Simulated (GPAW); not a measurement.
# Geometry or basis: what sets the conductance of butadiene-1,4-dithiol between two Ir chains

Aim: the conductance of butadiene-1,4-dithiol between two Ir chains after relaxation, and whether geometry, basis or functional moves it most.

Method: GPAW LCAO, PAW setups; relaxation of the junction within the symmetry of its start, lead ends held, in the first sound run; inputs show where later runs differ, in GPAW 26.7.0.

### 1. Set-up

The cell holds 26 atoms: 16 Ir, 2 S, 4 H and 4 C. Its edges and angles: a = 11.049 Å, b = 9.000 Å, c = 43.089 Å, α = 90.0°, β = 90.0°, γ = 90.0°. Regions: left lead, 8 atoms (8 Ir); channel, 10 atoms (2 S, 4 H and 4 C); right lead, 8 atoms (8 Ir). Vacuum lies along a and b. The structure is stacked along c, and the current runs across the ab planes.

### 2. Relaxation

Transmission follows bond lengths closely, so the atoms between the held lead ends are relaxed first, within whatever symmetry the start has.

File run.py:

```python
import json
from ase import Atoms
from ase.constraints import FixAtoms
from ase.optimize import BFGS
from gpaw import GPAW, FermiDirac

device = Atoms(
    ['Ir', 'Ir', 'Ir', 'Ir', 'Ir', 'Ir', 'Ir', 'Ir', 'S', 'H', 'C', 'C', 'H', 'H', 'C', 'C', 'H', 'S', 'Ir', 'Ir', 'Ir', 'Ir', 'Ir', 'Ir', 'Ir', 'Ir'],
    positions=[
        [5.52442, 4.50000, 1.15000],
        [5.52442, 4.50000, 3.45000],
        [5.52442, 4.50000, 5.75000],
        [5.52442, 4.50000, 8.05000],
        [5.52442, 4.50000, 10.35000],
        [5.52442, 4.50000, 12.65000],
        [5.52442, 4.50000, 14.95000],
        [5.52442, 4.50000, 17.25000],
        [3.64537, 4.49999, 18.74304],
        [6.16474, 4.50000, 20.12671],
        [4.07405, 4.49999, 20.41871],
        [5.34559, 4.50000, 20.84291],
        [3.25000, 4.49999, 21.12671],
        [7.79883, 4.49999, 21.96271],
        [5.70325, 4.50000, 22.24650],
        [6.97479, 4.49999, 22.67070],
        [4.88409, 4.50000, 22.96270],
        [7.40347, 4.49999, 24.34637],
        [5.52442, 4.50000, 25.83941],
        [5.52442, 4.50000, 28.13941],
        [5.52442, 4.50000, 30.43941],
        [5.52442, 4.50000, 32.73941],
        [5.52442, 4.50000, 35.03941],
        [5.52442, 4.50000, 37.33941],
        [5.52442, 4.50000, 39.63941],
        [5.52442, 4.50000, 41.93941]],
    cell=[[11.04883, 0.0, 0.0], [0.0, 9.0, 0.0], [0.0, 0.0, 43.08941]],
    pbc=True)

device.set_constraint(FixAtoms([0, 1, 2, 3, 4, 5, 6, 19, 20, 21, 22, 23, 24, 25]))
device.calc = GPAW(mode='lcao', basis='dzp', xc='PBE', h=0.18,
                   kpts={'size': (1, 1, 2), 'gamma': True},
                   symmetry={'tolerance': 1e-3, 'extra_ids': [1, 1, 1, 1, 1, 1, 1, 0, 0, 0, 0, 0, 0, 0, 0, 0, 0, 0, 0, 1, 1, 1, 1, 1, 1, 1]},
                   occupations=FermiDirac(0.1), maxiter=250,
                   mixer=dict(beta=0.1, nmaxold=8, weight=100.0),
                   convergence=dict(density=0.0001), txt='relax.txt')
path = []
opt = BFGS(device, maxstep=0.15)
opt.attach(lambda: path.append((device.get_potential_energy(), device.positions.tolist(), device.get_forces().tolist())))
relaxed = bool(opt.run(fmax=0.05, steps=50))
json.dump(dict(relaxed=relaxed, path=path, positions=device.positions.tolist(), moments=device.get_magnetic_moments().tolist(),
               forces=device.get_forces(apply_constraint=False).tolist()), open('result.json', 'w'))
```

Command:

```sh
OMP_NUM_THREADS=1 OPENBLAS_NUM_THREADS=1 python run.py
```

Log:

```text
Step          Energy          fmax
BFGS:    0     -132.221770        3.067422
BFGS:    1     -132.488807        1.701759
BFGS:    2     -132.613310        0.968374
BFGS:    3     -132.715841        0.771085
BFGS:    4     -132.734842        0.636623
BFGS:    5     -132.850209        0.902302
BFGS:    6     -132.890409        0.498606
BFGS:    7     -132.919649        0.489150
BFGS:    8     -132.940233        0.453099
BFGS:    9     -132.973406        0.550522
BFGS:   10     -133.018521        0.636081
BFGS:   11     -133.060666        0.619527
BFGS:   12     -133.166236        0.859794
BFGS:   13     -133.256600        1.258900
BFGS:   14     -133.357609        1.262574
BFGS:   15     -133.430594        0.626331
[...]
BFGS:   23     -133.582259        0.173719
BFGS:   24     -133.588600        0.196226
BFGS:   25     -133.592182        0.123249
BFGS:   26     -133.593964        0.086194
BFGS:   27     -133.595551        0.135057
BFGS:   28     -133.597342        0.060454
BFGS:   29     -133.597722        0.064131
BFGS:   30     -133.598045        0.026454
```

It took 62 min on 1 thread of Arm Neoverse V2, shared host; peak memory 2.3 GiB.

Relaxation path (22 of 31):

| step | energy less that of the first step (eV) | largest force (eV/Å) |
| --- | --- | --- |
| 1 | 0.0000 | 3.0674 |
| 2 | -0.2761 | 1.7018 |
| 4 | -0.5091 | 0.7711 |
| 5 | -0.5283 | 0.6366 |
| 7 | -0.6907 | 0.4986 |
| 8 | -0.7231 | 0.4891 |
| 10 | -0.7825 | 0.5505 |
| 11 | -0.8334 | 0.6361 |
| 12 | -0.8797 | 0.6195 |
| 14 | -1.0939 | 1.2589 |
| 15 | -1.1987 | 1.2626 |
| 17 | -1.3131 | 0.5559 |
| 18 | -1.3573 | 0.3989 |
| 20 | -1.4172 | 0.3754 |
| 21 | -1.4245 | 0.1739 |
| 22 | -1.4270 | 0.1558 |
| 24 | -1.4329 | 0.1737 |
| 25 | -1.4398 | 0.1962 |
| 27 | -1.4465 | 0.0862 |
| 28 | -1.4487 | 0.1351 |
| 30 | -1.4498 | 0.0641 |
| 31 | -1.4502 | 0.0265 |

The atoms that moved most (Å):

| atom | dx | dy | dz | length |
| --- | --- | --- | --- | --- |
| S9 | 0.872 | 0.000 | -0.501 | 1.006 |
| S18 | -0.872 | 0.000 | 0.501 | 1.006 |
| Ir8 | 0.858 | 0.000 | -0.125 | 0.867 |
| Ir19 | -0.858 | 0.000 | 0.125 | 0.867 |
| H14 | -0.252 | 0.000 | 0.769 | 0.810 |
| H13 | 0.252 | 0.000 | -0.769 | 0.810 |
| C11 | 0.463 | 0.000 | -0.471 | 0.661 |
| C16 | -0.463 | 0.000 | 0.471 | 0.661 |

The relaxation lowered the energy of the cell by 1.45 eV (energies extrapolated to zero smearing; the optimiser's log prints free energies). The largest force left on a free atom is 0.026 eV/Å.

### 3. Double-zeta polarised basis

The script solves lead and junction separately, takes H and S in the orbital basis, and joins semi-infinite leads through their self-energies; the dzp basis is the working standard.

This step: GPAW LCAO, PAW setups; Landauer transmission from Green's functions with principal layers (ASE), zero bias (GPAW 26.7.0).

File run.py:

```python
import json
import numpy as np
from ase import Atoms
from ase.transport.calculators import TransportCalculator
from gpaw import GPAW, FermiDirac
from gpaw.lcao.tools import get_lcao_hamiltonian
from scipy.linalg import eigh

# The junction with lead layers at both ends, along the third cell vector
device = Atoms(
    ['Ir', 'Ir', 'Ir', 'Ir', 'Ir', 'Ir', 'Ir', 'Ir', 'S', 'H', 'C', 'C', 'H', 'H', 'C', 'C', 'H', 'S', 'Ir', 'Ir', 'Ir', 'Ir', 'Ir', 'Ir', 'Ir', 'Ir'],
    positions=[
        [5.52442, 4.50000, 1.15000],
        [5.52442, 4.50000, 3.45000],
        [5.52442, 4.50000, 5.75000],
        [5.52442, 4.50000, 8.05000],
        [5.52442, 4.50000, 10.35000],
        [5.52442, 4.50000, 12.65000],
        [5.52442, 4.50000, 14.95000],
        [6.38200, 4.50000, 17.12501],
        [4.51725, 4.49999, 18.24191],
        [6.64721, 4.50000, 20.43398],
        [4.53738, 4.49999, 19.94728],
        [5.61347, 4.50000, 20.84556],
        [3.50236, 4.49999, 20.35742],
        [7.54647, 4.49999, 22.73200],
        [5.43537, 4.50000, 22.24385],
        [6.51146, 4.49999, 23.14213],
        [4.40162, 4.50000, 22.65543],
        [6.53159, 4.49999, 24.84750],
        [4.66684, 4.50000, 25.96440],
        [5.52442, 4.50000, 28.13941],
        [5.52442, 4.50000, 30.43941],
        [5.52442, 4.50000, 32.73941],
        [5.52442, 4.50000, 35.03941],
        [5.52442, 4.50000, 37.33941],
        [5.52442, 4.50000, 39.63941],
        [5.52442, 4.50000, 41.93941]],
    cell=[[11.04883, 0.0, 0.0], [0.0, 9.0, 0.0], [0.0, 0.0, 43.08941]],
    pbc=True)

# One principal layer of the lead: the first 5 atoms of the device
lead = Atoms(
    ['Ir', 'Ir', 'Ir', 'Ir', 'Ir'],
    positions=[
        [5.52442, 4.50000, 1.15000],
        [5.52442, 4.50000, 3.45000],
        [5.52442, 4.50000, 5.75000],
        [5.52442, 4.50000, 8.05000],
        [5.52442, 4.50000, 10.35000]],
    cell=[[11.04883, 0.0, 0.0], [0.0, 9.0, 0.0], [0.0, 0.0, 11.5]],
    pbc=True)

settings = dict(mode='lcao', basis='dzp', xc='PBE', h=0.2,
                occupations=FermiDirac(0.1), maxiter=250,
                mixer=dict(beta=0.1, nmaxold=8, weight=100.0),
                convergence=dict(density=0.0001))
energies = np.arange(-2, 2 + 1e-9, 0.025)
eta = 0.0001
n1, n2 = 1, 1
# k and -k transmit alike, so half of the mesh across the current serves
mesh = [(i, j) for i in range(n1) for j in range(n2) if (i, j) <= (-i % n1, -j % n2)]
weights = np.array([1 if (i, j) == (-i % n1, -j % n2) else 2 for i, j in mesh]) / (n1 * n2)

# [... helper functions left out ...]
fermi_lead = ground_state(lead, (1, 1, 10), 'lead.txt')
fermi_device = ground_state(device, (1, 1, 2), 'device.txt')
# [... loop over the mesh left out, but for ...]
        # Shift the lead onto the potential of the device's first layer
        shift = ((H[:, 0, 0] - H0[:, 0, 0]) / S0[0, 0]).real.mean()
# [...]
kT = 8.617333e-5 * 300
bias = [0.1, 0.2, 0.5, 1.0, 1.5, 2.0]
# [... integrals and printing left out ...]
```

Log:

```text
basis functions: device 530, principal layer 135
Fermi level: lead -4.1613 eV, device -3.8527 eV; lead shifted by -0.0081 eV
largest coupling past the next layer 1.48e-06 eV, largest misfit of the first layer 0.111 eV
  E-E_F (eV)   T (one spin)  [channel counts left out]
    -2.000    3.3449e-02
    -1.975    3.4131e-02
    -1.950    3.5291e-02
    -1.925    3.8718e-02
    -1.900    4.8386e-02
    -1.875    7.8999e-02
    -1.850    2.2441e-01
    -1.825    1.0043e+00
    -1.800    2.8056e-01
    -1.775    1.0819e-01
    -1.750    6.5161e-02
    -1.725    4.8052e-02
    -1.700    3.9262e-02
    -1.675    3.3958e-02
    -1.650    3.0388e-02
    -1.625    2.7794e-02
[...]
1.825    1.6803e-02
     1.850    1.5506e-02
     1.875    1.3030e-02
     1.900    8.7413e-03
     1.925    1.5003e-03
     1.950    7.7682e-04
     1.975    2.1847e-04
     2.000    2.2989e-02
conductance at 300 K: 0.27109 G0 a cell; thermopower 10.74 uV/K
current from the zero-bias T(E) at 0.1 V: 2.0632 uA
current from the zero-bias T(E) at 0.2 V: 3.8823 uA
current from the zero-bias T(E) at 0.5 V: 9.2469 uA
current from the zero-bias T(E) at 1.0 V: 17.005 uA
current from the zero-bias T(E) at 1.5 V: 27.892 uA
current from the zero-bias T(E) at 2.0 V: 39.915 uA
```

The job ended after 4.3 min (1 thread; peak memory 1.8 GiB).

This step gave:

| Property | Result |
| --- | --- |
| conductance | 0.2711 G₀ |
| largest coupling past the next principal layer | 1.48e-6 eV |
| largest misfit of the first principal layer | 0.1114 eV |
| shift that aligns the lead | -0.008103 eV |
| basis functions of the junction | 530 |
| basis functions of a principal layer | 135 |
| transmission at the Fermi level (one spin) | 0.2858 |

One spin. The transmission, zone mean by energy, zero at the Fermi level:

energy (eV), transmission, zone mean and a bar:
```
   -2.000       0.03 #
   -1.825       1.00 ##############################
   -1.800       0.28 ########
   -1.600       0.03 #
   -1.400       0.02 #
   -1.200       0.11 ###
   -1.000       0.22 #######
   -0.800       0.95 #############################
   -0.775       1.00 ##############################
   -0.600       0.44 #############
   -0.400       0.22 #######
   -0.200       0.29 #########
    0.000       0.29 ########
    0.075       0.35 ###########
    0.200       0.11 ###
    0.275       0.94 ############################
    0.400       0.03 #
    0.600       0.01 
    0.800       0.00 
    1.000       0.00 
    1.200       0.01 
    1.400       0.01 
    1.600       0.01 
    1.800       0.02 
    2.000       0.02 #
```

Not self-consistent under bias; the bias window is split evenly. Current through one cell, from the zero-bias transmission against bias:

| bias (V) | current through one cell, from the zero-bias transmission (μA) |
| --- | --- |
| 0.100 | 2.06 |
| 0.200 | 3.88 |
| 0.500 | 9.25 |
| 1.000 | 17.0 |
| 1.500 | 27.9 |
| 2.000 | 39.9 |

Table of transmission of the three most open eigenchannels by energy, zero at the Fermi level:

| energy (eV) | channel 1 | channel 2 | channel 3 |
| --- | --- | --- | --- |
| -2.000 | 0.0306 | 0.00278 | 4.6e-5 |
| -1.900 | 0.0256 | 0.0227 | 4.9e-5 |
| -1.800 | 0.259 | 0.0211 | 5.1e-5 |
| -1.700 | 0.0216 | 0.0176 | 5.4e-5 |
| -1.600 | 0.0141 | 0.0116 | 5.7e-5 |
| -1.500 | 0.0107 | 0.0106 | 6.1e-5 |
| -1.400 | 0.0147 | 0.00709 | 6.6e-5 |
| -1.300 | 0.0748 | 0.00323 | 1.0e-4 |
| -1.200 | 0.108 | 0.00359 | 1.2e-4 |
| -1.100 | 0.138 | 0.00380 | 1.3e-4 |
| -1.000 | 0.218 | 0.00309 | 1.5e-4 |
| -0.900 | 0.512 | 0.00271 | 1.5e-4 |
| -0.800 | 0.952 | 0.00226 | 1.4e-4 |
| -0.700 | 0.781 | 0.00168 | 1.4e-4 |
| -0.600 | 0.434 | 0.00123 | 1.4e-4 |
| -0.500 | 0.291 | 8.5e-4 | 1.5e-4 |
| -0.400 | 0.221 | 5.6e-4 | 1.5e-4 |
| -0.300 | 0.233 | 4.0e-4 | 1.5e-4 |
| -0.200 | 0.288 | 3.0e-4 | 1.5e-4 |
| -0.100 | 0.269 | 2.2e-4 | 1.2e-4 |
| 0.000 | 0.285 | 2.1e-4 | 5.5e-5 |
| 0.100 | 0.0530 | 2.2e-4 | 6.0e-5 |
| 0.200 | 0.110 | 2.4e-4 | 6.0e-5 |
| 0.300 | 0.338 | 2.6e-4 | 6.1e-5 |
| 0.400 | 0.0265 | 2.7e-4 | 6.1e-5 |
| 0.500 | 0.00964 | 2.8e-4 | 6.0e-5 |
| 0.600 | 0.00565 | 2.8e-4 | 5.5e-5 |
| 0.700 | 0.00425 | 2.8e-4 | 4.5e-5 |
| 0.800 | 0.00370 | 2.7e-4 | 2.7e-5 |
| 0.900 | 0.00359 | 1.7e-4 | 1.6e-7 |
| 1.000 | 0.00377 | 1.2e-4 | 8.4e-6 |
| 1.100 | 0.00421 | 1.2e-4 | 4.4e-5 |
| 1.200 | 0.00493 | 1.5e-4 | 1.1e-4 |
| 1.300 | 0.00597 | 2.1e-4 | 2.0e-4 |
| 1.400 | 0.00740 | 3.3e-4 | 2.8e-4 |
| 1.500 | 0.00929 | 5.1e-4 | 3.3e-4 |
| 1.600 | 0.0117 | 7.9e-4 | 3.6e-4 |
| 1.700 | 0.0142 | 0.00119 | 3.9e-4 |
| 1.800 | 0.0153 | 0.00163 | 4.3e-4 |
| 1.900 | 0.00697 | 0.00122 | 5.5e-4 |
| 2.000 | 0.0230 | 1.1e-9 | 5.8e-10 |

Couplings past the next layer reach 1.5e-6 eV, small enough to drop; the matrix elements of the cell's first layer differ from the bulk lead's by up to 0.11 eV. That layer keeps its own values in the calculation, and only beyond it is the lead taken as perfect. The Fermi levels of lead and junction count from different zeros of potential, one for each periodic cell; with both set to zero, the small remaining shift is what aligns them. Without spin-orbit coupling, which is large for these atoms, channel counts and T are those of the scalar-relativistic bands. By hand: G = 0.2711 × 77.48 μS = 21.0 μS, a resistance of 47.6 kΩ; at 0.1 V a linear junction would pass 2.10 μA, and the integral over the bias window gives 2.06 μA.

### 4. GPAW, szp: basis = "szp(dzp)"

One radial function a shell plus polarisation makes the matrices smaller; the question is what that costs.

Changes to run.py since step 3:

```diff
@@ -53,3 +53,3 @@
 
-settings = dict(mode='lcao', basis='dzp', xc='PBE', h=0.2,
+settings = dict(mode='lcao', basis='szp(dzp)', xc='PBE', h=0.2,
                 occupations=FermiDirac(0.1), maxiter=250,
```

Log:

```text
basis functions: device 310, principal layer 75
Fermi level: lead -3.8786 eV, device -3.7535 eV; lead shifted by -0.0134 eV
largest coupling past the next layer 1.48e-06 eV, largest misfit of the first layer 0.111 eV
  E-E_F (eV)   T (one spin)  channels
    -2.000    3.5158e-02    4.0000
    -1.975    5.6715e-02    4.0000
    -1.950    1.6662e-01    4.0000
    -1.925    9.9730e-01    4.0000
    -1.900    2.0675e-01    4.0000
    -1.875    7.7351e-02    4.0000
    -1.850    4.7041e-02    4.0000
    -1.825    3.5169e-02    4.0000
    -1.800    2.9119e-02    4.0000
    -1.775    2.5475e-02    4.0000
    -1.750    2.3013e-02    4.0000
    -1.725    2.1205e-02    4.0000
    -1.700    1.9796e-02    4.0000
    -1.675    1.8653e-02    4.0000
    -1.650    1.7704e-02    4.0000
    -1.625    1.6909e-02    4.0000
[...]
1.825    1.1489e-01    3.0000
     1.850    1.3160e-01    3.0000
     1.875    1.4620e-01    3.0000
     1.900    1.5030e-01    3.0000
     1.925    1.1802e-01    3.0000
     1.950    1.8161e-03    1.0000
     1.975    6.6251e-04    1.0000
     2.000    6.5793e-03    1.0000
conductance at 300 K: 0.39482 G0 a cell; thermopower 1.82 uV/K
current from the zero-bias T(E) at 0.1 V: 2.9864 uA
current from the zero-bias T(E) at 0.2 V: 5.6011 uA
current from the zero-bias T(E) at 0.5 V: 13.2 uA
current from the zero-bias T(E) at 1.0 V: 18.749 uA
current from the zero-bias T(E) at 1.5 V: 28.301 uA
current from the zero-bias T(E) at 2.0 V: 40.979 uA
```

It took 2.1 min on 1 thread; peak memory 1.8 GiB.

Numbers from this step:

| Property | Result |
| --- | --- |
| conductance | 0.3948 G₀ |
| largest misfit of the first principal layer | 0.1106 eV |
| shift that aligns the lead | -0.01337 eV |
| basis functions of the junction | 310 |
| basis functions of a principal layer | 75 |
| transmission at the Fermi level (one spin) | 0.4287 |
| open channels of the lead at the Fermi level (one spin) | 6 |

One spin. The transmission, zone mean by energy, zero at the Fermi level:

energy (eV), transmission, zone mean and a bar:
```
   -2.000      0.035 #
   -1.925      0.997 ##############################
   -1.800      0.029 #
   -1.600      0.016 
   -1.400      0.016 
   -1.200      0.091 ###
   -1.000      0.228 #######
   -0.800      0.993 ##############################
   -0.600      0.367 ###########
   -0.400      0.215 ######
   -0.200      0.314 #########
    0.000      0.429 #############
    0.075      0.451 ##############
    0.200      0.985 ##############################
    0.400      0.010 
    0.600      0.004 
    0.800      0.003 
    1.000      0.004 
    1.200      0.007 
    1.400      0.014 
    1.600      0.032 #
    1.800      0.099 ###
    1.900      0.150 ####
    2.000      0.007
```

Crossings of the lead's bands, unfolded to its shortest repeat. Table of open channels, zone mean by energy, zero at the Fermi level:

energy (eV), open channels, zone mean and a bar from the least value:
```
   -2.000       4.00 ##################
   -1.800       4.00 ##################
   -1.600       4.00 ##################
   -1.400       4.00 ##################
   -1.200       6.00 ##############################
   -1.000       6.00 ##############################
   -0.800       6.00 ##############################
   -0.600       6.00 ##############################
   -0.400       6.00 ##############################
   -0.200       6.00 ##############################
    0.000       6.00 ##############################
    0.200       4.00 ##################
    0.400       4.00 ##################
    0.600       4.00 ##################
    0.800       3.00 ############
    1.000       3.00 ############
    1.200       3.00 ############
    1.400       3.00 ############
    1.600       3.00 ############
    1.800       3.00 ############
    2.000       1.00
```

Not self-consistent under bias; the bias window is split evenly. Table of current through one cell, from the zero-bias transmission by bias:

| bias (V) | current through one cell, from the zero-bias transmission (μA) |
| --- | --- |
| 0.100 | 2.99 |
| 0.200 | 5.60 |
| 0.500 | 13.2 |
| 1.000 | 18.7 |
| 1.500 | 28.3 |
| 2.000 | 41.0 |

Table of transmission of the three most open eigenchannels by energy, zero at the Fermi level:

| energy (eV) | channel 1 | channel 2 | channel 3 |
| --- | --- | --- | --- |
| -2.000 | 0.0197 | 0.0154 | 4.0e-5 |
| -1.800 | 0.0148 | 0.0142 | 4.4e-5 |
| -1.600 | 0.00955 | 0.00664 | 5.1e-5 |
| -1.400 | 0.0113 | 0.00480 | 6.0e-5 |
| -1.200 | 0.0883 | 0.00223 | 9.3e-5 |
| -1.000 | 0.226 | 0.00210 | 1.3e-4 |
| -0.800 | 0.991 | 0.00147 | 1.4e-4 |
| -0.600 | 0.366 | 6.6e-4 | 1.3e-4 |
| -0.400 | 0.215 | 2.8e-4 | 1.2e-4 |
| -0.200 | 0.314 | 2.1e-4 | 7.0e-5 |
| 0.000 | 0.428 | 1.8e-4 | 7.6e-5 |
| 0.200 | 0.985 | 1.8e-4 | 9.0e-5 |
| 0.400 | 0.00981 | 2.0e-4 | 9.6e-5 |
| 0.600 | 0.00387 | 2.0e-4 | 7.9e-5 |
| 0.800 | 0.00333 | 1.5e-4 | 1.6e-6 |
| 1.000 | 0.00417 | 7.8e-5 | 7.4e-5 |
| 1.200 | 0.00661 | 3.6e-4 | 1.2e-4 |
| 1.400 | 0.0127 | 6.3e-4 | 2.9e-4 |
| 1.600 | 0.0304 | 7.5e-4 | 7.0e-4 |
| 1.800 | 0.0967 | 0.00160 | 7.5e-4 |
| 2.000 | 0.00658 | 1.3e-7 | 2.7e-9 |

The conductance, 0.395 G₀, lies 46 % above that of the dzp run.

### 5. GPAW, sz: basis = "sz(dzp)"

The minimal basis is the cheapest rung: no second zeta and no polarisation.

Changes to run.py since step 4:

```diff
@@ -53,3 +53,3 @@
 
-settings = dict(mode='lcao', basis='szp(dzp)', xc='PBE', h=0.2,
+settings = dict(mode='lcao', basis='sz(dzp)', xc='PBE', h=0.2,
                 occupations=FermiDirac(0.1), maxiter=250,
```

Log:

```text
basis functions: device 220, principal layer 60
Fermi level: lead -3.8885 eV, device -3.7940 eV; lead shifted by -0.0107 eV
largest coupling past the next layer 1.47e-06 eV, largest misfit of the first layer 0.065 eV
  E-E_F (eV)   T (one spin)  [channel counts left out]
    -2.000    2.3507e-01
    -1.975    9.3425e-01
    -1.950    4.3277e-01
[...]
1.975    7.0405e-04
     2.000    1.3818e-03
conductance at 300 K: 0.53281 G0 a cell; thermopower 0.3223 uV/K
current from the zero-bias T(E) at 0.1 V: 4.0382 uA
current from the zero-bias T(E) at 0.2 V: 7.6135 uA
current from the zero-bias T(E) at 0.5 V: 16.177 uA
current from the zero-bias T(E) at 1.0 V: 24.024 uA
current from the zero-bias T(E) at 1.5 V: 38.765 uA
current from the zero-bias T(E) at 2.0 V: 47.695 uA
```

The job ended after 1.8 min (1 thread; peak memory 1.7 GiB).

Numbers from this step:

```
conductance                                    : 0.5328 G₀
largest coupling past the next principal layer : 1.47e-6 eV
largest misfit of the first principal layer    : 0.06499 eV
shift that aligns the lead                     : -0.01071 eV
basis functions of the junction                : 220
basis functions of a principal layer           : 60
transmission at the Fermi level (one spin)     : 0.5700
```

The conductance, 0.533 G₀, lies 97 % above that of the dzp run.

[end of part 1 of 2]

[Logs are printed without paths, hosts, clocks, repeated set-up lines and the standing remarks that a program may print on its own settings, such as how far it seeks lower states.]

[Hosts, paths, dates, database ids (printed as entryN), source tags and the programs' standing remarks are cut or masked in the printed files.]
